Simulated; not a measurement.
# Br and O on Mg(0001), hcp start, 2x2 cell: work function, bands and core levels

Aim: how the adsorbate changes the work function, the valence spectrum and the core levels in Br and O on Mg(0001), hcp start, 2x2 cell.

Main program and level: unnamed code; DFT, PBE, plane-wave PAW, default files, scalar-relativistic.

## Step 1: Set-up

The cell holds 4 atoms: 4 Mg. Its edges and angles: a = 3.190 Å, b = 3.190 Å, c = 22.785 Å, α = 90.0°, β = 90.0°, γ = 60.0°. It derives from Mg. Vacuum lies along c.

Structure file:

```cif
data_structure
_symmetry_space_group_name_H-M 'P 1'
_symmetry_Int_Tables_number 1
_cell_length_a 3.1900
_cell_length_b 3.1900
_cell_length_c 22.7850
_cell_angle_alpha 90.000
_cell_angle_beta 90.000
_cell_angle_gamma 60.000
_cell_volume 200.80
loop_
_atom_site_label
_atom_site_type_symbol
_atom_site_fract_x
_atom_site_fract_y
_atom_site_fract_z
_atom_site_occupancy
Mg1 Mg 0.00000 0.00000 0.67084 1
Mg2 Mg 0.66667 0.66667 0.55695 1
Mg3 Mg 0.00000 0.00000 0.44305 1
Mg4 Mg 0.66667 0.66667 0.32916 1
```

## Step 2: The clean face

The clean face is the reference for what the added atoms change.

The input, input.yaml:

```yaml
crystal:
  lattice:
    - [3.19, 0.0, 0.0]
    - [1.595, 2.7626210381, 0.0]
    - [0.0, 0.0, 22.785]
  atoms:
    - { symbol: Mg, position: [0.0, 0.0, 0.670836076] }
    - { symbol: Mg, position: [0.666666667, 0.666666667, 0.556945359] }
    - { symbol: Mg, position: [0.0, 0.0, 0.443054641] }
    - { symbol: Mg, position: [0.666666667, 0.666666667, 0.329163924] }
kpoints:
  mp_grid: { grid: [18, 18, 1] }
scf:
  occupations: { method: fermi_dirac, width: 0.05 }
  n_extra_bands: 12
hamiltonian:
  xc: pbe
  pseudopotentials: { kind: paw }
output:
  forces: true
  write_potential: true
  volumetric_format: []
  dos:
    projected: true
    de: 0.05
    e_range: [-30, 12]
    method: { smearing: { sigma: 0.1, scheme: gaussian } }
efield:
  axis: 3
  dipole_correction: true
relax:
  f_tol: 0.03
  max_steps: 50
  constraints: [{ sites: [2, 3] }]
```

On the command line:

```
$ dft run input.yaml --threads 8 --pin off --max-ram 20480MiB --backend cpu --events-out ev --progress --plain --runs-dir out
```

Numbers of over 12 decimals in the logs are rounded to 6 here.

Output:

```text
scf.n_extra_bands = 12 over 20 filled bands (N_el = 40.0): the run solves 32 bands
Engine: dft, aarch64-unknown-linux-gnu
Pseudopotentials: kind: paw
Pseudopotential: Mg, paw, valence charge 10, recommended cutoff 420 eV (normal), Mg.paw
Functional definition: PBE
  parameter kappa = 0.804
  parameter beta = 0.066725
  exchange = pbe_x(kappa = kappa, mu = beta*pi^2/3)
  correlation = pbe_c(beta = beta)
Crystal: 4 atoms, lattice volume = 200.799 Å³
Basis set: ecut = 420 eV, 3977 PW (Γ), exchange–correlation on 48×48×320 points (8 copies of the dense FFT grid, shifted against one another)
Bands: 32, of which v1, the nominal top of the filled ones, is band 20 counted from 1 (19 counted from 0)
Symmetry: 6 space group operations
k-points: 37 of 324 (time reversal used)
Non-local potential: Mg, projectors of the file, l = 0: 3, l = 1: 2, l = 2: 1
PAW form: soft (Blöchl's): semilocal exchange-correlation on the pseudo side does not see the compensation charge
PAW one-centre angular grid: Mg, 110 points (default); XC on 64 Gauss nodes
Initial density: superposition of atomic densities (neutral atoms: chi_scale 0, normalization atom), corrected by the library's trained network
Initial wavefunctions: pseudopotential atomic-orbital guess
Functional: x = pbe(κ = 0.804, μ = 0.219515), c = pbe(β = 0.066725)
SCF iter   1: F=—  HF=-7694.609255 eV  |F-HF|=—  |Δ(HF+E_count)|=         —  Δρ=7.13e-4  dr2=4.73e-3  ethr=1.77e-3  p=0.000 e·Å  D=2.50e-14 V/Å  ΔV_dip=-0.00 eV  dr2_dipole=4.46e-8  V_vac-E_F(+/−)=3.83/3.83 eV  ⟨swp⟩=6.4  Hψ=6165  notcnv=0  defer=62
efield: sawtooth ramp at fractional position 0.9500 (placed from the atoms, in the widest stretch of the axis that holds none; the zero of the levels goes with the place), width 0.1000; the density the first Hamiltonian is built on has a dipole p = 0.000 e·Å; the dipole correction subtracts the counter field D = 2.50e-14 V/Å, which shifts the + side's vacuum level by -0.00 eV against the − side's; the planar-averaged density in the ramp window peaks in size at 5.0e-5 e/Å³
preconditioner: auto → LDOS  [metal: Δε(μ)=0.086 eV  Ē_g=7.186 eV  σ=0.050 eV  W_gap=0.35  n_scr=14 (ndim 8)  ℏωp=7.4 eV  f_vac=0.481  D(μ)=1.95/eV (n_scr^D=8)  β→1.0]
SCF iter   2: F=—  HF=-7694.609484 eV  |F-HF|=—  |Δ(HF+E_count)|=   2.28e-4  Δρ=2.75e-4  dr2=3.71e-4  ethr=1.18e-5  p=-0.000 e·Å  D=-3.93e-6 V/Å  ΔV_dip=0.00 eV  dr2_dipole=2.84e-8  V_vac-E_F(+/−)=3.79/3.79 eV  ⟨swp⟩=2.0  Hψ=1850  notcnv=0  defer=164
SCF iter   3: F=—  HF=-7694.609467 eV  |F-HF|=—  |Δ(HF+E_count)|=   1.61e-5  Δρ=1.05e-4  dr2=5.28e-5  ethr=9.26e-7  p=0.000 e·Å  D=2.13e-7 V/Å  ΔV_dip=-0.00 eV  dr2_dipole=3.49e-9  V_vac-E_F(+/−)=3.77/3.77 eV  ⟨swp⟩=3.0  Hψ=1891  notcnv=0  defer=164
iter 4 did not close the SCF: its close was put off for the readings that it lacked (scf_convergence_deferred on its scf_iter line)
SCF iter   4: F=-7694.609465 eV  HF=-7694.609464 eV  |F-HF|=4.17e-7  |Δ(HF+E_count)|=   3.18e-6  Δρ=1.62e-5  dr2=1.03e-6  ethr=1.32e-7  p=0.000 e·Å  D=8.18e-7 V/Å  ΔV_dip=-0.00 eV  dr2_dipole=2.46e-10  V_vac-E_F(+/−)=3.76/3.76 eV  ⟨swp⟩=3.0  Hψ=1864  notcnv=0  defer=164
iter 5 did not close the SCF: its close was put off for the readings that it lacked (scf_convergence_deferred on its scf_iter line)
SCF iter   5: F=-7694.609465 eV  HF=-7694.609465 eV  |F-HF|=2.45e-8  |Δ(HF+E_count)|=   7.02e-7  Δρ=4.33e-6  dr2=6.75e-8  ethr=2.57e-9  p=0.000 e·Å  D=1.82e-7 V/Å  ΔV_dip=-0.00 eV  dr2_dipole=2.81e-12  V_vac-E_F(+/−)=3.76/3.76 eV  ⟨swp⟩=2.1  Hψ=1616  notcnv=0  defer=164
SCF iter   6: F=-7694.609465 eV  HF=-7694.609465 eV  |F-HF|=2.17e-9  |Δ(HF+E_count)|=  5.02e-10  Δρ=1.92e-6  dr2=4.50e-9  ethr=1.69e-10  p=-0.000 e·Å  D=-1.08e-8 V/Å  ΔV_dip=0.00 eV  dr2_dipole=1.27e-12  V_vac-E_F(+/−)=3.76/3.76 eV  ⟨swp⟩=11.4  Hψ=7279  notcnv=0
SCF 1 converged in 6 iterations: F = -7694.609465 eV  dr2 = 4.50e-9
  greatest PAW one-centre occupation: 1.000 electrons in one spin orbital (limit 2), on the Mg atom at site 1 (counted from 0), in its partial waves of l = 0
relax step   1: F+E_penalty+E_count = -7694.60946500 eV  Δ(F+E_penalty+E_count) = +0.000e0 eV  max|allowed force component| = 4.974e-2 eV/Å  Δτ_max = 0.0000 Å  (6 SCF iters, dr2 threshold 2.25e-5 eV, accepted)
Initial density: handed on by an earlier stage of this run
Initial wavefunctions: those handed on with the density
iter 1 solved again at ethr=6.86e-6 eV; its pass at ethr=3.10e-3 eV (dr2=2.74e-3 eV) is discarded
SCF iter   1: F=—  HF=-7694.610400 eV  |F-HF|=—  |Δ(HF+E_count)|=         —  Δρ=2.56e-4  dr2=9.58e-4  ethr=6.86e-6  p=0.000 e·Å  D=2.35e-7 V/Å  ΔV_dip=-0.00 eV  dr2_dipole=1.75e-5  V_vac-E_F(+/−)=3.76/3.76 eV  ⟨swp⟩=2.4  Hψ=3967  notcnv=0  defer=173
efield: sawtooth ramp at fractional position 0.9500 (handed on by an earlier solve), width 0.1000; the density the first Hamiltonian is built on has a dipole p = 0.000 e·Å; the dipole correction subtracts the counter field D = 2.35e-7 V/Å, which shifts the + side's vacuum level by -0.00 eV against the − side's; the planar-averaged density in the ramp window peaks in size at 6.9e-6 e/Å³
preconditioner: auto → LDOS  [metal: Δε(μ)=0.022 eV  Ē_g=7.142 eV  σ=0.050 eV  W_gap=0.11  n_scr=14 (ndim 8)  ℏωp=7.4 eV  f_vac=0.478  D(μ)=2.05/eV (n_scr^D=8)  β→1.0]
SCF iter   2: F=—  HF=-7694.610331 eV  |F-HF|=—  |Δ(HF+E_count)|=   6.97e-5  Δρ=9.33e-5  dr2=1.14e-4  ethr=2.39e-6  p=-0.000 e·Å  D=-1.39e-4 V/Å  ΔV_dip=0.00 eV  dr2_dipole=2.04e-5  V_vac-E_F(+/−)=3.76/3.76 eV  ⟨swp⟩=1.8  Hψ=1146  notcnv=0  defer=173
SCF iter   3: F=—  HF=-7694.610329 eV  |F-HF|=—  |Δ(HF+E_count)|=   1.35e-6  Δρ=2.59e-5  dr2=5.72e-6  ethr=2.86e-7  p=0.000 e·Å  D=5.43e-5 V/Å  ΔV_dip=-0.00 eV  dr2_dipole=2.21e-8  V_vac-E_F(+/−)=3.76/3.76 eV  ⟨swp⟩=2.0  Hψ=1203  notcnv=0  defer=173
SCF iter   4: F=—  HF=-7694.610326 eV  |F-HF|=—  |Δ(HF+E_count)|=   3.73e-6  Δρ=5.63e-6  dr2=2.48e-7  ethr=1.43e-8  p=0.000 e·Å  D=1.01e-4 V/Å  ΔV_dip=-0.00 eV  dr2_dipole=2.33e-9  V_vac-E_F(+/−)=3.76/3.76 eV  ⟨swp⟩=2.0  Hψ=1154  notcnv=0  defer=173
SCF iter   5: F=-7694.610326 eV  HF=-7694.610326 eV  |F-HF|=3.76e-9  |Δ(HF+E_count)|=   4.16e-8  Δρ=1.44e-6  dr2=7.45e-9  ethr=2.50e-10  p=0.000 e·Å  D=1.30e-4 V/Å  ΔV_dip=-0.00 eV  dr2_dipole=9.56e-10  V_vac-E_F(+/−)=3.76/3.76 eV  ⟨swp⟩=13.9  Hψ=7284  notcnv=0
SCF 2 converged in 5 iterations: F = -7694.610326 eV  dr2 = 7.45e-9
  greatest PAW one-centre occupation: 1.000 electrons in one spin orbital (limit 2), on the Mg atom at site 2 (counted from 0), in its partial waves of l = 0
relax step   2: F+E_penalty+E_count = -7694.61032568 eV  Δ(F+E_penalty+E_count) = -8.607e-4 eV  max|allowed force component| = 1.373e-2 eV/Å  Δτ_max = 0.0300 Å  (5 SCF iters, accepted)
NSCF: frozen V_eff on 37 k-points
the band table was solved once a step of the walk had ended and its energy, with any forces and stress, was formed, with the checks that follow a solve (6763 applications of the Hamiltonian). They found nothing against the state; the energy, forces and stress were not computed again (output.eigenvalues in the input reference)
WARN: The output density's exchange-correlation potential varies sharply where the density is thin. Do not read a vacuum level from v_tot or v_xc, or from such a field of the output density. On a cell that repeats whose density bears no net charge and no dipole along the vacuum's axis use v_es (v_loc + v_h of the components); under efield.dipole_correction with no amplitude use v_es + v_field, which holds any externa [...]
SCF converged after 5 iterations
Free energy (F): -7694.610326 eV
Harris-Foulkes:  -7694.610326 eV  (|F-HF|=3.76e-9)
Internal energy: -7694.593863 eV  (E = F + TS)
E sigma→0 (E₀):  -7694.602094 eV
Entropy (-TS):   -0.016463 eV (-4.116 meV/atom)
Fermi energy:    0.592899 eV
Dipole field:    D = 0.000172 V/Å  (p = 0.000190 e·Å, saw-weighted, corrected)
Work function:   Φ+ = 3.7569 eV   Φ− = 3.7608 eV
Levels:          The Fermi level and band energies are counted from a zero that moves with the ramp; work functions are not
--- Per-component energies (eV) ---
  E_band       = -1631.482534
  E_kinetic    = 297.877345
  E_local      = -25631.497612  (includes V_loc(G=0)·N_el)
  E_nonlocal   = 383.031333
  E_hartree    = 11788.987751
  E_xc         = -112.358809
  E_vxc        = -144.879235  (∫ρ·V_xc dr)
  E_paw        = -1170.506755  (= ΣΔE_a)
  E_vpaw       = -113.982694  (= ΣTr[D̂ρ^β])
  E_aug_tail   = -0.000014  (compensation charges beyond the density's cutoff)
  E_efield     = 0.000000  (sawtooth field / dipole correction)
  E_vefield    = -0.000057  (∫n·V_field dr)
  E_ewald      = 6749.872898
  E_smearing   = -0.016463  (= −TS)
  E_closure    = -0.000000  (closes the sum)
  Σ components = -7694.610326   (vs F -7694.610326, Δ=0.00e0)
--- Forces (eV/Å), atoms counted from 1 ---
  atom   1  Mg     0.00000000    -0.00000000     0.01373067
  atom   2  Mg    -0.00000000     0.00000000    -0.01101542
  atom   3  Mg     0.00000000    -0.00000000     0.04485258
  atom   4  Mg    -0.00000000     0.00000000    -0.04757121
  max |Σ_I F_I| component: 3.38e-6 eV/Å
--- Band table (eV; the first three rows and the last of 37) ---
  k-point 0: bands = [... 16 lower, -6.0067, -5.2160, -3.9274, -2.1723, -0.4125, 1.7848, 3.3578, 4.3668, ... 8 higher]
  k-point 1: bands = [... 16 lower, -5.9456, -5.1553, -3.8673, -2.1125, -0.3558, 1.8422, 3.4164, 4.4257, ... 8 higher]
  k-point 2: bands = [... 16 lower, -5.7626, -4.9735, -3.6872, -1.9334, -0.1855, 2.0136, 3.5914, 4.6018, ... 8 higher]
  k-point 36: bands = [... 16 lower, 0.2973, 0.3234, 0.3321, 1.0002, 1.0056, 1.0143, 2.1722, 2.8225, ... 8 higher]
--- Relaxed structure (2 steps of the walk, 2 accepted, 0 SCFs on fresh bases) ---
  F+E_penalty+E_count = -7694.61032568 eV   max|allowed force component| = 1.373e-2 eV/Å
  atoms:
    - { symbol: Mg, position: [0, 0, 0.672154] }
    - { symbol: Mg, position: [0.666667, 0.666667, 0.557087] }
    - { symbol: Mg, position: [0.0, 0.0, 0.443054641] }
    - { symbol: Mg, position: [0.666667, 0.666667, 0.329163924] }
```

Run time: 4.6 s. Hardware: 8 threads of Arm Neoverse V1, shared host; peak memory 0.7 GiB.

Step by step:

```
step  energy less that of the first step (eV)  largest force component (eV/Å)
   1                                   0.0000                          0.0497
   2                                  -0.0009                          0.0137
```

Forces are held to the 6 operations that the run works with; a distortion that breaks them can't arise in this run.

The atoms that moved most (Å):

```
atom     dx     dy     dz  length
 Mg1  0.000  0.000  0.030   0.030
```

Final coordinates:

```cif
data_structure
_symmetry_space_group_name_H-M 'P 1'
_symmetry_Int_Tables_number 1
_cell_length_a 3.1900
_cell_length_b 3.1900
_cell_length_c 22.7850
_cell_angle_alpha 90.000
_cell_angle_beta 90.000
_cell_angle_gamma 60.000
_cell_volume 200.80
loop_
_atom_site_label
_atom_site_type_symbol
_atom_site_fract_x
_atom_site_fract_y
_atom_site_fract_z
_atom_site_occupancy
Mg1 Mg 0.00000 0.00000 0.67215 1
Mg2 Mg 0.66667 0.66667 0.55709 1
Mg3 Mg 0.00000 0.00000 0.44305 1
Mg4 Mg 0.66667 0.66667 0.32916 1
```

This step gave:

* free energy: -7694.6103 eV
* energy at zero smearing: -7694.6021 eV
* smearing term TS: 0.01646 eV
* Fermi energy: 0.5929 eV
* symmetry operations: 6
* zero of energy: Fermi level
* share of occupied states in no projected shell: 0.2667 of the occupied states in the window
* DOS at the Fermi level: 2.031 states/eV/cell
* work function, upper face: 3.757 eV
* work function, lower face: 3.760 eV

Maxima picked by a test of local sharpness, so broad peaks and shoulders can be missing; peaks within 0.45 eV of a curve's cut are left out. Valence peaks, by row:

```
photon energy (eV)  binding energy (eV)  height (% of the maximum within 13 eV)  main shell  its share (%)
              21.2                  3.6                                   82.49       Mg 3s          99.34
              21.2                 2.15                                     100       Mg 3s          97.94
               100                  3.6                                   78.36       Mg 3s          96.75
               100                  2.1                                     100       Mg 3s             90
               100                  1.1                                   97.05       Mg 3s          72.21
               400                  3.6                                   81.37       Mg 3s           98.7
               400                 2.15                                     100       Mg 3s             96
              1487                  3.6                                   83.01       Mg 3s          99.69
              1487                 2.15                                     100       Mg 3s          99.02
              5950                  3.6                                   83.43       Mg 3s          99.94
              5950                 2.15                                     100       Mg 3s          99.81
```

The planar mean, electrostatic potential oscillates, so the rows of the table below give means over windows of 1 Å about each position, cut where the curve ends. Its maxima inside the range that stand out by 2 % of the span (Å: eV): 8.8: 0.937, 11.4: 0.989, 14.0: 1.01. Its minima: 7.5: -11.8, 10.1: -11.8, 12.7: -11.8, 15.4: -11.8.

From the Fermi level. Table of planar mean, electrostatic potential by z; means over each step:

```
z (Å)  planar mean, electrostatic potential (eV)
    0                                       3.76
    1                                       3.76
    2                                       3.76
    3                                       3.76
    4                                       3.74
    5                                       3.58
    6                                       2.24
    7                                      -5.64
    8                                      -5.54
    9                                     -0.170
   10                                      -8.98
   11                                      -1.23
   12                                      -3.26
   13                                      -7.61
   14                                      0.309
   15                                      -7.57
   16                                      -3.40
   17                                       2.72
   18                                       3.64
   19                                       3.75
   20                                       3.76
   21                                       3.76
   22                                       3.76
```

Recipe: projected DOS times atomic cross section and asymmetry factor (linear light, 10° from the polarisation), occupied states only, Fermi edge at 77 K, a Lorentzian width of 0.05 eV growing by 0.03 eV per eV of binding energy, and a resolution of 0.6 eV. Each atom is damped by exp[−depth/(λ cos θ)], θ = 0° from the normal, λ from the universal curve. Curves are cut 10 eV under the photon energy, above any shell that the free atom's threshold puts out of reach, or at the lower edge of the window: 8.3 eV at 21.2 eV, 8.3 eV at 100 eV, 8.3 eV at 400 eV, 8.3 eV at 1486.7 eV and 8.3 eV at 5950 eV. Matrix elements of the solid and inelastic losses aren't modelled, nor non-dipole terms, which matter above 3 keV.

Share of each shell in the spectrum's area (%), by photon energy:

```
 shell  21.2 eV  100 eV  400 eV  1486.7 eV  5950 eV
 Mg 3s     96.7    85.4    93.7       98.4     99.7
Mg 3p*      3.3    14.6     6.3        1.6      0.3
```

Cross sections used, in Mb an electron:

```
 shell  21.2 eV  100 eV  400 eV  1486.7 eV  5950 eV
 Mg 3s     0.12   0.029  0.0030     1.8e-4   4.8e-6
Mg 3p*    0.039   0.016  6.8e-4     1.3e-5   9.1e-8
```

At the Fermi level the DOS is 2.03 states/eV a cell.

[end of part 1 of 4]

[Logs are printed without paths, hosts, clocks, repeated set-up lines and the standing remarks that a program may print on its own settings, such as how far it seeks lower states.]

[Hosts, paths, dates, database ids (printed as entryN), source tags and the programs' standing remarks are cut or masked in the printed files.]

[Maps of the electrostatic potential energy from the program leave out the sawtooth potential of an applied field or a dipole correction, so their vacuum need not be flat; work functions include it.]
